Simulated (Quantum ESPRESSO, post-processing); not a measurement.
# 1T-ZrSe2, layer by layer, part 2 of 2

Wanted: polarisability and band edges of 1T-ZrSe2, layer by layer.

Quantum ESPRESSO 7.5; plane-wave DFT, PBE, GBRV ultrasoft pseudopotentials.

So far. Step 8 (Bands along a path, 1 layer: no field): Along this path the valence top lies at Γ and the conduction bottom at M. Step 10 (Variable-cell relaxation, 2 layers):  The last row is no step: it is a fresh SCF in the final cell with a new plane-wave basis, +0 meV from the row before.

**14. Potential by pp.x, 2 layers**

n2.f1.pot.in reads:

```
&inputpp
  prefix = 'n2.f1'
  outdir = './out'
  filplot = 'n2.f1.pot.dat'
  plot_num = 11
/
```

Command:

```console
OMP_NUM_THREADS=1 mpirun -n 4 pp.x -in n2.f1.pot.in > n2.f1.pot.out
```

Run time: 1.5 s. Hardware: 4 MPI ranks of Arm Neoverse N1, shared host; peak memory 0.12 GiB; 5.6 s of CPU time.

This step gave:

- slope of the potential above: 0.1000 eV/Å
- upper vacuum line continued to the top atoms, over the valence top: 5.421 eV
- slope of the potential below: 0.09998 eV/Å
- lower vacuum line continued to the bottom atoms, over the valence top: 5.590 eV

The slope in the vacuum is 0.100 eV/Å for an applied 0.10 V/Å, as it should be.

**15. Bands along a path, 2 layers: no field**

n2.f0.bands.in reads:

```
&control
  prefix = 'n2.f0.bands'
  outdir = './out'
  pseudo_dir = './pseudo'
  calculation = 'bands'
  tefield = .true.
  dipfield = .true.
/
&system
  ibrav = 0
  nat = 6
  ntyp = 2
  ecutwfc = 40
  ecutrho = 200
  occupations = 'smearing'
  smearing = 'fd'
  degauss = 0.004
  edir = 3
  emaxpos = 0.97
  eopreg = 0.04
  eamp = 0.0
  nbnd = 28
/
&electrons
  conv_thr = 1e-07
  mixing_beta = 0.4
  electron_maxstep = 120
  mixing_mode = 'local-TF'
/
ATOMIC_SPECIES
  Se  78.9710  se_pbe_v1.uspp.F.UPF
  Zr  91.2240  zr_pbe_v1.uspp.F.UPF
CELL_PARAMETERS angstrom
  3.75568674100000 0.00000000000000 0.00000000000000
  -1.87784337100000 3.25252012600000 0.00000000000000
  0.00000000000000 0.00000000000000 27.22669233200000
ATOMIC_POSITIONS crystal
  Se  0.666666666700 0.333333333300 0.330112590800
  Zr  0.000000000000 0.000000000000 0.388605764500
  Se  0.333333333300 0.666666666700 0.446989840900
  Se  0.666666666700 0.333333333300 0.553010159100
  Zr  0.000000000000 0.000000000000 0.611394235500
  Se  0.333333333300 0.666666666700 0.669887409200
K_POINTS crystal_b
4
  0.0000000000 0.0000000000 0.0000000000 12
  0.5000000000 0.0000000000 0.0000000000 12
  0.3333333333 0.3333333333 0.0000000000 12
  0.0000000000 0.0000000000 0.0000000000 1
```

Command:

```console
cp -r out/n2.f0.save out/n2.f0.bands.save
cp out/n2.f0.xml out/n2.f0.bands.xml
OMP_NUM_THREADS=1 mpirun -n 4 pw.x -nk 4 -in n2.f0.bands.in > n2.f0.bands.out
```

It took 2.4 min on 4 MPI ranks; peak memory 0.46 GiB.

This step gave:

| Property | Result |
| --- | --- |
| dipole along the normal | -2.08e-5 e·Å |
| valence top, on the run's zero | 0.4468 eV |
| conduction bottom, on the run's zero | 0.7409 eV |
| gap by band count | 0.2942 eV |

Band numbers count within the set of bands kept for display. Electronic bands along the path, in eV, zero at the highest filled level of the SCF mesh; v1 is the highest filled band, c1 the lowest empty one:

| point | v4 | v3 | v2 | v1 | c1 | c2 | c3 | c4 |
| --- | --- | --- | --- | --- | --- | --- | --- | --- |
| Γ | -0.12 | -0.12 | 0.00 | 0.00 | 1.05 | 1.05 | 1.07 | 1.07 |
| halfway | -1.12 | -1.11 | -0.95 | -0.68 | 0.73 | 0.79 | 2.15 | 2.21 |
| M | -1.94 | -1.26 | -1.23 | -1.01 | 0.29 | 0.41 | 2.61 | 2.62 |
| halfway | -2.31 | -2.03 | -1.78 | -1.51 | 1.06 | 1.26 | 2.54 | 2.57 |
| K | -2.30 | -2.13 | -2.13 | -1.91 | 1.84 | 1.87 | 2.23 | 2.23 |
| halfway | -1.81 | -1.81 | -1.01 | -0.85 | 1.26 | 1.38 | 1.66 | 1.85 |
| Γ | -0.12 | -0.12 | 0.00 | 0.00 | 1.05 | 1.05 | 1.07 | 1.07 |

Along this path the valence top lies at Γ and the conduction bottom at M.

**16. Polarisability from the dipole between 0 and 0.1 V/A, 2 layers**

Numbers from this step:

| Property | Result |
| --- | --- |
| polarisability a cell | 10.64 Å³ |
| sheet polarisability 4πα/A | 10.94 Å |

The change of the potential energy, second field less first by z:

z (Å), change of the potential energy, second field less first (eV) and a bar from the least value:
```
        0     -0.407 #######
        1     -0.714 
        2     -0.614 ##
        3     -0.514 ####
        4     -0.414 ######
        5     -0.314 #########
        6     -0.215 ###########
        7     -0.119 #############
        8     -0.047 ##############
        9     -0.026 ###############
       10     -0.024 ###############
       11     -0.019 ###############
       12     -0.016 ###############
       13     -0.011 ###############
       14      0.007 ###############
       15      0.015 ################
       16      0.018 ################
       17      0.023 ################
       18      0.023 ################
       19      0.038 ################
       20      0.099 #################
       21      0.193 ###################
       22      0.292 #####################
       23      0.392 ########################
       24      0.492 ##########################
       25      0.592 ############################
       26      0.692 ##############################
       27     -0.091 #############
```

**17. The series side by side**

All levels:

| level | sheet polarisability (Å) | gap without a field (eV) | vacuum over the valence top of the mesh (eV) | CPU time (s) |
| --- | --- | --- | --- | --- |
| 1 layer | 5.245 | 0.3977 | 5.534 | 268.3 |
| 2 layers | 10.94 | 0.2942 | 5.509 | 939 |

**18. By hand**

From 1 to 2 layers, over the growth of the distance between the outermost mean planes: (10.943 − 5.245) Å / 6.068 Å = 0.939 = 1 − 1/ε, so ε = 16.4.

**19. What came out**

```json
{"4πα/A of 1 layer": "5.24 Å", "gap along the path, 1 layer": "0.40 eV", "Kohn-Sham ionisation potential, 1 layer": "5.53 eV", "4πα/A of 2 layers": "10.94 Å", "gap along the path, 2 layers": "0.29 eV", "Kohn-Sham ionisation potential, 2 layers": "5.51 eV"}
```

The sheet polarisability 4πα/A grows as 5.24 and 10.94 Å for 1 and 2 layers (PBE, GBRV ultrasoft). The last layer adds 6.07 Å between the outermost mean planes and 5.70 Å of 4πα/A; 1 − 1/ε = 0.939 gives ε = 16.4 along the normal; with the gap closing from layer to layer this is no constant of the bulk. The gap runs 0.40 and 0.29 eV. Relaxed under PBE-D3(BJ), the lattice constant goes from 3.763 to 3.756 Å. For one layer the induced dipoles at +0.1 and −0.1 V/Å differ in size by 0.1 %, which is SCF noise. The nearest atoms of neighbouring layers lie 3.61 Å apart. With 1 − 1/ε so near one, ε is touchy: 0.1 Å more spacing would give ε = 13.1. One stacking was chosen. The ions are clamped in the field. Semilocal gaps are too small and shrink less with thickness than quasiparticle gaps, which also feel the screening by neighbours. Spin-orbit coupling is left out; depending on the atoms that carry the levels of interest, it can split and shift them by tens to hundreds of meV.

[Logs are printed without paths, hosts, clocks, repeated set-up lines and the standing remarks that a program may print on its own settings, such as how far it seeks lower states.]

[Hosts, paths, dates, database ids (printed as entryN), source tags and the programs' standing remarks are cut or masked in the printed files.]

[Maps of the electrostatic potential energy from the unnamed code leave out the sawtooth potential of an applied field or a dipole correction, so their vacuum need not be flat; planar profiles and work functions include it.]
